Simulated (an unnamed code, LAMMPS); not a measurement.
# Amorphous Si0.30C0.70 (96 atoms): cheaper and dearer calculations compared

Aim: see how far forces, energy and pressure of amorphous Si0.30C0.70 (96 atoms) move when the settings change, and what each change costs. A setting counts as converged where the r.m.s. difference of forces stays under 1 % of the r.m.s. force.

Calculated with the unnamed code; Kohn-Sham DFT, PBE, PAW (set soft_2), plane waves.

## (1) The structure

The cell holds 96 atoms: 29 Si and 67 C. Its edges and angles: a = 9.833 Å, b = 9.833 Å, c = 9.833 Å, α = 90.0°, β = 90.0°, γ = 90.0°. 96 atoms (29 Si, 67 C) placed at random at 2.83 g/cm³, melted at 4500 K for 10 ps at fixed volume with the Erhart-Albe potential (Erhart and Albe, Phys. Rev. B 71, 035211 (2005)). Quenched from 4500 K to 500 K at 50 K/ps and fixed volume, held 5 ps, then minimised at fixed cell.

What the set-up can't give: The quench rate of 50 K/ps is many orders above laboratory rates, so the cell is likely richer in defects and strain than a real sample. The starting topology of bonds comes from the classical model, and needn't be the one that DFT or experiment would give.

## (2) Making the structure

A classical potential supplies the starting structure, since it reaches far longer times than DFT.

This step: classical MD, Erhart-Albe potential (Erhart and Albe, Phys. Rev. B 71, 035211 (2005)) (LAMMPS 22 Jul 2025 - Update 4).

Input file in.lmp:

```
# melt-quench of Si29C67
units metal
atom_style atomic
boundary p p p
region box block 0 9.8331 0 9.8331 0 9.8331
create_box 2 box
mass 1 28.0850   # Si
mass 2 12.0110   # C
create_atoms 1 random 29 529088 NULL overlap 1.55 maxtry 2000
create_atoms 2 random 67 529095 NULL overlap 1.55 maxtry 2000
pair_style tersoff
pair_coeff * * SiC_Erhart-Albe.tersoff Si C
neigh_modify delay 0 every 1 check yes
thermo_style custom step time temp pe press density
thermo_modify norm yes
timestep 0.0005
thermo 100
min_style cg
minimize 1e-4 1e-4 200 2000
reset_timestep 0
velocity all create 4500 529089 mom yes dist gaussian
fix lim all nve/limit 0.05
fix lan all langevin 4500 4500 0.05 529090 zero yes
thermo 500
run 1000 post no
unfix lim
unfix lan
thermo 3333
fix md all nvt temp 4500 4500 0.05
run 20000 post no
unfix md
thermo 16000
fix md all nvt temp 4500 500 0.05
run 160000 post no
unfix md
thermo 5000
fix md all nvt temp 500 500 0.05
run 10000 post no
unfix md
thermo 100
min_style cg
minimize 0 1e-3 2000 20000
write_dump all custom glass.dump id type xs ys zs modify sort id
```

Started as:

```sh
> lmp -in in.lmp -log none -nocite
```

Numbers of over 12 decimals in the logs are rounded to 6 here.

The log of the run:

```text
LAMMPS (22 Jul 2025 - Update 4)
Created orthogonal box = (0 0 0) to (9.8331 9.8331 9.8331)
Created 29 atoms
Created 67 atoms
   Step          Time           Temp          PotEng         Press         Density
         0   0              0             -1.7549753      921603.5       2.8279956
        56   0.028          0             -5.187767       199692.93      2.8279956
Minimization stats:
  Stopping criterion = energy tolerance
  Energy initial, next-to-last, final =
     -1.75497530707489  -5.18737104887767  -5.18776699605058
  Force two-norm initial, final = 169.03218 14.296021
[... 34 lines left out ...]
    191000   95.5           471.44379     -6.2589214      26246.419      2.8279956
   Step          Time           Temp          PotEng         Press         Density
    191000   95.5           471.44379     -6.2589214      26246.419      2.8279956
    191100   95.55          471.44379     -6.3291494      3241.5957      2.8279956
    191133   95.5665        471.44379     -6.3291496      3239.139       2.8279956
Minimization stats:
  Stopping criterion = force tolerance
  Energy initial, next-to-last, final =
     -6.25892140343657  -6.32914962144068  -6.32914962147506
  Force two-norm initial, final = 26.788619 0.00045780323
  Iterations, force evaluations = 133 471
```

## (3) Plane-wave single point

The first run fixes the reference, at a cutoff of 420 eV.

Input file input.yaml:

```yaml
crystal:
  lattice:
    - [9.8331, 0.0, 0.0]
    - [0.0, 9.8331, 0.0]
    - [0.0, 0.0, 9.8331]
  atoms:
    - { symbol: Si, position: [0.95019, 0.75221, 0.75696] }
    - { symbol: Si, position: [0.5155, 0.24401, 0.5139] }
    - { symbol: Si, position: [0.27904, 0.49689, 0.18169] }
    - { symbol: Si, position: [0.25497, 0.08831, 0.62873] }
    - { symbol: Si, position: [0.16292, 0.85729, 0.702] }
    - { symbol: Si, position: [0.10188, 0.32634, 0.98943] }
    - { symbol: Si, position: [0.80674, 0.92169, 0.85815] }
    - { symbol: Si, position: [0.15327, 0.70875, 0.99025] }
    - { symbol: Si, position: [0.6883, 0.81632, 0.60009] }
    - { symbol: Si, position: [0.7117, 0.26077, 0.7401] }
    - { symbol: Si, position: [0.52993, 0.34558, 0.28232] }
    - { symbol: Si, position: [0.64814, 0.07021, 0.25441] }
    - { symbol: Si, position: [0.75491, 0.2853, 0.98038] }
    - { symbol: Si, position: [0.36008, 0.10922, 0.14678] }
    - { symbol: Si, position: [0.85857, 0.48296, 0.87803] }
    - { symbol: Si, position: [0.45689, 0.36363, 0.94844] }
    - { symbol: Si, position: [0.01092, 0.40331, 0.29971] }
    - { symbol: Si, position: [0.27454, 0.42713, 0.48332] }
    - { symbol: Si, position: [0.09482, 0.00342, 0.97414] }
    - { symbol: Si, position: [0.35052, 0.80445, 0.21764] }
    - { symbol: Si, position: [0.12042, 0.68278, 0.44482] }
    - { symbol: Si, position: [0.87274, 0.05262, 0.59252] }
    - { symbol: Si, position: [0.97018, 0.22206, 0.72879] }
    - { symbol: Si, position: [0.87204, 0.57981, 0.57774] }
    - { symbol: Si, position: [0.30755, 0.34685, 0.77136] }
    - { symbol: Si, position: [0.93083, 0.19006, 0.22491] }
    - { symbol: Si, position: [0.29511, 0.64604, 0.73229] }
    - { symbol: Si, position: [0.59078, 0.67462, 0.87519] }
    - { symbol: Si, position: [0.55443, 0.0476, 0.73863] }
    - { symbol: C, position: [0.09347, 0.85243, 0.5163] }
    - { symbol: C, position: [0.19881, 0.19121, 0.19797] }
    - { symbol: C, position: [0.77102, 0.7822, 0.34805] }
    - { symbol: C, position: [0.61785, 0.80234, 0.34579] }
    - { symbol: C, position: [0.23081, 0.17724, 0.79173] }
    - { symbol: C, position: [0.84651, 0.70571, 0.02109] }
    - { symbol: C, position: [0.41004, 0.37988, 0.60923] }
    - { symbol: C, position: [0.63788, 0.44814, 0.70671] }
    - { symbol: C, position: [0.7033, 0.43024, 0.25331] }
    - { symbol: C, position: [0.39202, 0.47787, 0.33653] }
    - { symbol: C, position: [0.03045, 0.35519, 0.59904] }
    - { symbol: C, position: [0.49508, 0.62142, 0.02998] }
    - { symbol: C, position: [0.96518, 0.59053, 0.22607] }
    - { symbol: C, position: [0.16554, 0.45896, 0.86741] }
    - { symbol: C, position: [0.79146, 0.17537, 0.48104] }
    - { symbol: C, position: [0.81221, 0.4112, 0.35009] }
    - { symbol: C, position: [0.56231, 0.08239, 0.9416] }
    - { symbol: C, position: [0.57446, 0.62949, 0.15962] }
    - { symbol: C, position: [0.72817, 0.97157, 0.69833] }
    - { symbol: C, position: [0.43692, 0.8885, 0.80076] }
    - { symbol: C, position: [0.94394, 0.88039, 0.51903] }
    - { symbol: C, position: [0.83892, 0.61768, 0.14203] }
    - { symbol: C, position: [0.84601, 0.85688, 0.23825] }
    - { symbol: C, position: [0.50945, 0.60741, 0.53693] }
    - { symbol: C, position: [0.71662, 0.28741, 0.54341] }
    - { symbol: C, position: [0.17157, 0.56211, 0.58313] }
    - { symbol: C, position: [0.44151, 0.96599, 0.4454] }
    - { symbol: C, position: [0.0661, 0.70414, 0.25254] }
    - { symbol: C, position: [0.70506, 0.55412, 0.17409] }
    - { symbol: C, position: [0.11738, 0.06785, 0.38982] }
    - { symbol: C, position: [0.46218, 0.74982, 0.74344] }
    - { symbol: C, position: [0.56953, 0.2178, 0.01439] }
    - { symbol: C, position: [0.70006, 0.54451, 0.79689] }
    - { symbol: C, position: [0.19612, 0.68464, 0.17522] }
    - { symbol: C, position: [0.10935, 0.31502, 0.47769] }
    - { symbol: C, position: [0.56896, 0.94164, 0.37064] }
    - { symbol: C, position: [0.20085, 0.87136, 0.89808] }
    - { symbol: C, position: [0.10415, 0.16822, 0.87486] }
    - { symbol: C, position: [0.3769, 0.52722, 0.01119] }
    - { symbol: C, position: [0.09349, 0.09657, 0.24767] }
    - { symbol: C, position: [0.25887, 0.57007, 0.91339] }
    - { symbol: C, position: [0.52905, 0.19452, 0.16099] }
    - { symbol: C, position: [0.52673, 0.7364, 0.60903] }
    - { symbol: C, position: [0.17549, 0.94, 0.42512] }
    - { symbol: C, position: [0.87417, 0.15868, 0.04875] }
    - { symbol: C, position: [0.78788, 0.15852, 0.33714] }
    - { symbol: C, position: [0.07163, 0.97128, 0.16308] }
    - { symbol: C, position: [0.97065, 0.71259, 0.93934] }
    - { symbol: C, position: [0.46695, 0.60018, 0.38748] }
    [... 12 atom lines left out ...]
    - { symbol: C, position: [0.34308, 0.90078, 0.91925] }
    - { symbol: C, position: [0.542, 0.9594, 0.02736] }
    - { symbol: C, position: [0.65714, 0.87303, 0.07055] }
    - { symbol: C, position: [0.7746, 0.41855, 0.49216] }
    - { symbol: C, position: [0.51898, 0.70058, 0.28353] }
    - { symbol: C, position: [0.51594, 0.48375, 0.62448] }
kpoints:
  mp_grid: { grid: [2, 2, 2] }
hamiltonian:
  xc: pbe
scf:
  occupations: { method: fermi_dirac, width: 0.05 }
output:
  forces: true
  stress: true
  populations: true
  dos:
    method: { smearing: { sigma: 0.08 } }
    de: 0.1
    projected: { site_lists: { C: [C], Si: [Si] } }
  eigenvalues: true
  write_density: true
  write_potential: true
  volumetric_format: npy
  elf: true
```

Started as:

```sh
> dft run input.yaml --threads 4 --pin off --max-ram 8192MiB --backend cpu --events-out ev --progress --plain --runs-dir out
```

The log of the run:

```text
Engine: dft, x86_64-unknown-linux-gnu
Pseudopotentials: kind: paw
Pseudopotential: Si, paw, valence charge 4, recommended cutoff 420 eV (normal), Si.paw
Pseudopotential: C, paw, valence charge 4, recommended cutoff 420 eV (normal), C.paw
Functional definition: PBE
  parameter kappa = 0.804
  parameter beta = 0.066725
  exchange = pbe_x(kappa = kappa, mu = beta*pi^2/3)
  correlation = pbe_c(beta = beta)
Crystal: 96 atoms, lattice volume = 950.761 Å³
Basis set: ecut = 420 eV, 18613 PW (Γ), exchange–correlation on 144×144×144 points (8 copies of the dense FFT grid, shifted against one another)
Bands: 288, of which v1, the nominal top of the filled ones, is band 192 counted from 1 (191 counted from 0)
Symmetry: 1 space group operations
Space group: P1 (ITA 1), of the structure as read, at distance tolerance 9.8e-5 Å
k-points: 8
Non-local potential: Si, projectors of the file, l = 0: 2, l = 1: 2, l = 2: 2
Non-local potential: C, projectors of the file, l = 0: 2, l = 1: 2, l = 2: 1
PAW form: soft (Blöchl's): semilocal exchange-correlation on the pseudo side does not see the compensation charge
PAW one-centre angular grid: Si, 110 points (default); XC on 64 Gauss nodes
PAW one-centre angular grid: C, 110 points (default); XC on 64 Gauss nodes
Initial density: superposition of atomic densities (neutral atoms: chi_scale 0, normalization atom), corrected by the library's trained network
Initial wavefunctions: pseudopotential atomic-orbital guess
Functional: x = pbe(κ = 0.804, μ = 0.219515), c = pbe(β = 0.066725)
SCF iter   1: F=—  HF=-35175.840619 eV  |F-HF|=—  |Δ(HF+E_count)|=         —  Δρ=1.01e-2  dr2=1.72e0  ethr=1.77e-3  ⟨swp⟩=5.2  Hψ=9892  notcnv=0  defer=476
preconditioner: auto → Kerker (q_TF=auto, 2.346 Å⁻¹)  [metal: Δε(μ)=0.013 eV  Ē_g=11.645 eV  σ=0.050 eV  W_gap=0.06  n_scr=202 (ndim 8)  ℏωp=23.6 eV  f_vac=0.000  D(μ)=25.67/eV (n_scr^D=170)]
SCF iter   2: F=—  HF=-35175.689324 eV  |F-HF|=—  |Δ(HF+E_count)|=   1.51e-1  Δρ=5.36e-3  dr2=5.72e-1  ethr=4.48e-4  ⟨swp⟩=1.0  Hψ=2656  notcnv=0  defer=530
SCF iter   3: F=—  HF=-35175.612961 eV  |F-HF|=—  |Δ(HF+E_count)|=   7.64e-2  Δρ=1.06e-3  dr2=2.68e-2  ethr=1.49e-4  ⟨swp⟩=3.0  Hψ=2935  notcnv=0  defer=556
SCF iter   4: F=—  HF=-35175.609889 eV  |F-HF|=—  |Δ(HF+E_count)|=   3.07e-3  Δρ=3.03e-4  dr2=2.94e-3  ethr=6.99e-6  ⟨swp⟩=3.0  Hψ=3125  notcnv=0  defer=556
SCF iter   5: F=—  HF=-35175.609681 eV  |F-HF|=—  |Δ(HF+E_count)|=   2.08e-4  Δρ=9.36e-5  dr2=2.76e-4  ethr=7.65e-7  ⟨swp⟩=3.0  Hψ=3376  notcnv=0  defer=556
SCF iter   6: F=—  HF=-35175.609677 eV  |F-HF|=—  |Δ(HF+E_count)|=   4.07e-6  Δρ=2.52e-5  dr2=2.04e-5  ethr=7.20e-8  ⟨swp⟩=3.0  Hψ=3001  notcnv=0  defer=556
SCF iter   7: F=—  HF=-35175.610393 eV  |F-HF|=—  |Δ(HF+E_count)|=   7.16e-4  Δρ=8.13e-6  dr2=1.90e-6  ethr=5.31e-9  ⟨swp⟩=3.0  Hψ=3973  notcnv=0  defer=587
SCF iter   8: F=—  HF=-35175.610393 eV  |F-HF|=—  |Δ(HF+E_count)|=   6.71e-8  Δρ=2.35e-6  dr2=1.60e-7  ethr=4.95e-10  ⟨swp⟩=3.0  Hψ=3427  notcnv=0  defer=587
SCF iter   9: F=-35175.610393 eV  HF=-35175.610393 eV  |F-HF|=5.98e-9  |Δ(HF+E_count)|=   9.43e-9  Δρ=7.17e-7  dr2=1.50e-8  ethr=2.60e-11  ⟨swp⟩=18.0  Hψ=18956  notcnv=0
SCF 1 converged in 9 iterations: F = -35175.610393 eV  dr2 = 1.50e-8
  greatest PAW one-centre occupation: 0.678 electrons in one spin orbital (limit 2), on the C atom at site 58 (counted from 0), in its partial waves of l = 0
SCF converged after 9 iterations
Free energy (F): -35175.610393 eV
Harris-Foulkes:  -35175.610393 eV  (|F-HF|=5.98e-9)
Internal energy: -35175.395866 eV  (E = F + TS)
E sigma→0 (E₀):  -35175.503130 eV
Entropy (-TS):   -0.214527 eV (-2.235 meV/atom)
Fermi energy:    9.380991 eV
--- Per-component energies (eV) ---
  E_band       = 653.732403
  E_kinetic    = 7210.784720
  E_local      = -9423.820284  (includes V_loc(G=0)·N_el)
  E_nonlocal   = 2538.480676
  E_hartree    = 3088.897009
  E_xc         = -4825.896191
  E_vxc        = -5355.066854  (∫ρ·V_xc dr)
  E_paw        = -21499.096854  (= ΣΔE_a)
  E_vpaw       = -494.439931  (= ΣTr[D̂ρ^β])
  E_aug_tail   = 0.000636  (compensation charges beyond the density's cutoff)
  E_ewald      = -12264.745579
  E_smearing   = -0.214527  (= −TS)
  E_closure    = -0.000000  (closes the sum)
  Σ components = -35175.610393   (vs F -35175.610393, Δ=0.00e0)
--- Forces (eV/Å), atoms counted from 1 ---
  atom   1  Si     0.39247925     0.87731564     0.09593185
  atom   2  Si     0.07601228     0.04305760    -0.26809460
  atom   3  Si    -0.30148640     0.60126218    -0.58793110
  atom   4  Si    -0.42170867    -0.87887395     0.64341652
  atom   5  Si     0.51378378    -0.19151087     1.30004885
  atom   6  Si    -0.90091853    -0.62016065    -0.66898068
  atom   7  Si     0.52143120    -0.49301134     1.22793119
  atom   8  Si    -0.30462076     0.03729380     0.03802537
  atom   9  Si     0.68055581     0.40518677    -0.57850197
  atom  10  Si    -1.18765837     1.49527673    -0.92133984
  atom  11  Si     0.38511014    -0.59149686     1.54643307
  atom  12  Si     0.59703595    -0.28925981     0.27731618
  atom  13  Si     0.93737858    -0.35696551    -0.10886978
  atom  14  Si    -1.15650075    -0.14591025    -0.14236433
[...]
atom  95  C     -1.28559622    -0.62618243     1.17300007
  atom  96  C      0.64917219     0.46755853    -0.04761901
  max |Σ_I F_I| component: 4.20e-5 eV/Å
--- Stress (GPa, compression-positive) ---
       -4.100612       0.207511      -1.338616
        0.207512       0.460109       2.255576
       -1.338617       2.255575      -0.416548
  P = ⅓ Tr σ = -1.3524 GPa (-13.524 kbar)
--- Band table (eV; the first three rows and the last of 8) ---
  k-point 0: bands = ["-9.3421", "-8.8564", "-8.5669", "-8.3570", [... 272 levels ...], "15.9668", "16.0374", "16.0653", "16.1288", "16.1493", "16.2053", "16.2928", "16.3662", "16.4028", "16.4668", "16.5171", "16.5601"]
[...]
--- Löwdin populations: 96 sites ---
  site symbol       q [e]
     0     Si      3.7749
     1     Si      3.2917
     2     Si      3.0436
[...]
95      C      4.0166
  spilling = 0.009454 (of n_electrons = 384.000000)
```

Wall time 82 s (4 threads of AMD EPYC 7B13 (Zen 3), shared host); peak memory 6.2 GiB; 5.4 min of CPU time.

Read from the output:

* free energy: -35175.6104 eV
* free energy per atom: -366.4126 eV/atom
* SCF cycles: 9
* pressure: -1.352 GPa
* r.m.s. force component: 0.9129 eV/Å
* longest force: 3.641 eV/Å
* Fermi energy: 9.381 eV
* levels partly filled by over 2 per cent: 39
* spilling of the projection: 0.009454

The r.m.s. force component of 0.91 eV/Å and the pressure of -1.4 GPa set the scale for the differences below.

## (4) Cutoff 600 eV

The basis is enlarged, to see how much basis error the reference still holds. It goes from 420 to 600 eV.

input.yaml, the sections that differ from step 3:

```yaml
output:
  forces: true
  stress: true
  populations: true
  dos:
    method: { smearing: { sigma: 0.15 } }
    de: 0.1
    projected: { site_lists: { C: [C], Si: [Si] } }
  eigenvalues: true
basis:
  ecutwfc: "600 eV"
# crystal, kpoints, hamiltonian, scf: as in step 3
```

The log of the run:

```text
[...]
Crystal: 96 atoms, lattice volume = 950.761 Å³
Basis set: ecut = 600 eV, 31559 PW (Γ), exchange–correlation on 160×160×160 points (8 copies of the dense FFT grid, shifted against one another)
Bands: 288, of which v1, the nominal top of the filled ones, is band 192 counted from 1 (191 counted from 0)
Symmetry: 1 space group operations
[...]
k-points: 8
[...]
SCF iter   1: F=—  HF=-35176.050532 eV  |F-HF|=—  |Δ(HF+E_count)|=         —  Δρ=1.01e-2  dr2=1.72e0  ethr=1.77e-3  ⟨swp⟩=5.2  Hψ=9819  notcnv=0  defer=516
[...]
SCF iter   8: F=—  HF=-35175.818489 eV  |F-HF|=—  |Δ(HF+E_count)|=   7.62e-8  Δρ=2.34e-6  dr2=1.57e-7  ethr=4.88e-10  ⟨swp⟩=3.0  Hψ=3416  notcnv=0  defer=587
SCF iter   9: F=-35175.818489 eV  HF=-35175.818489 eV  |F-HF|=5.53e-9  |Δ(HF+E_count)|=   1.01e-8  Δρ=7.04e-7  dr2=1.42e-8  ethr=2.60e-11  ⟨swp⟩=14.4  Hψ=12299  notcnv=0
SCF 1 converged in 9 iterations: F = -35175.818489 eV  dr2 = 1.42e-8
[...]
SCF converged after 9 iterations
Free energy (F): -35175.818489 eV
[...]
Internal energy: -35175.603959 eV  (E = F + TS)
E sigma→0 (E₀):  -35175.711224 eV
Entropy (-TS):   -0.214530 eV (-2.235 meV/atom)
Fermi energy:    9.380657 eV
[...]
Σ components = -35175.818489   (vs F -35175.818489, Δ=0.00e0)
--- Forces (eV/Å), atoms counted from 1 ---
  atom   1  Si     0.39254375     0.87734545     0.09605251
  atom   2  Si     0.07601588     0.04321541    -0.26782654
  atom   3  Si    -0.30144144     0.60140941    -0.58800159
  atom   4  Si    -0.42154396    -0.87870332     0.64330216
[...]
atom  96  C      0.64923150     0.46761156    -0.04767722
  max |Σ_I F_I| component: 4.18e-5 eV/Å
--- Stress (GPa, compression-positive) ---
       -4.106226       0.208130      -1.339283
        0.208131       0.456406       2.255639
       -1.339283       2.255639      -0.421625
  P = ⅓ Tr σ = -1.3571 GPa (-13.571 kbar)
--- Band table (eV; the first three rows and the last of 8) ---
[...]
--- Löwdin populations: 96 sites ---
  site symbol       q [e]
     0     Si      3.7750
     1     Si      3.2918
     2     Si      3.0438
[...]
95      C      4.0166
  spilling = 0.009457 (of n_electrons = 384.000000)
```

Wall time 2.5 min (4 threads); peak memory 5.9 GiB; 8.6 min of CPU time.

The program notes that it cut back its work space to fit the memory limit.

Forces differ from the reference by 0.42 meV/Å r.m.s., 0.046 % of their size, well within a tolerance of 1 %; the energy by -2.2 meV/atom. It took 2.5 min and 9 cycles; the reference's time can't be set against it, since the two runs asked for unlike analyses.

[end of part 1 of 3]

[Logs are printed without paths, hosts, clocks, repeated set-up lines and the standing remarks that a program may print on its own settings, such as how far it seeks lower states.]

[Hosts, paths, dates, database ids (printed as entryN), source tags and the programs' standing remarks are cut or masked in the printed files.]
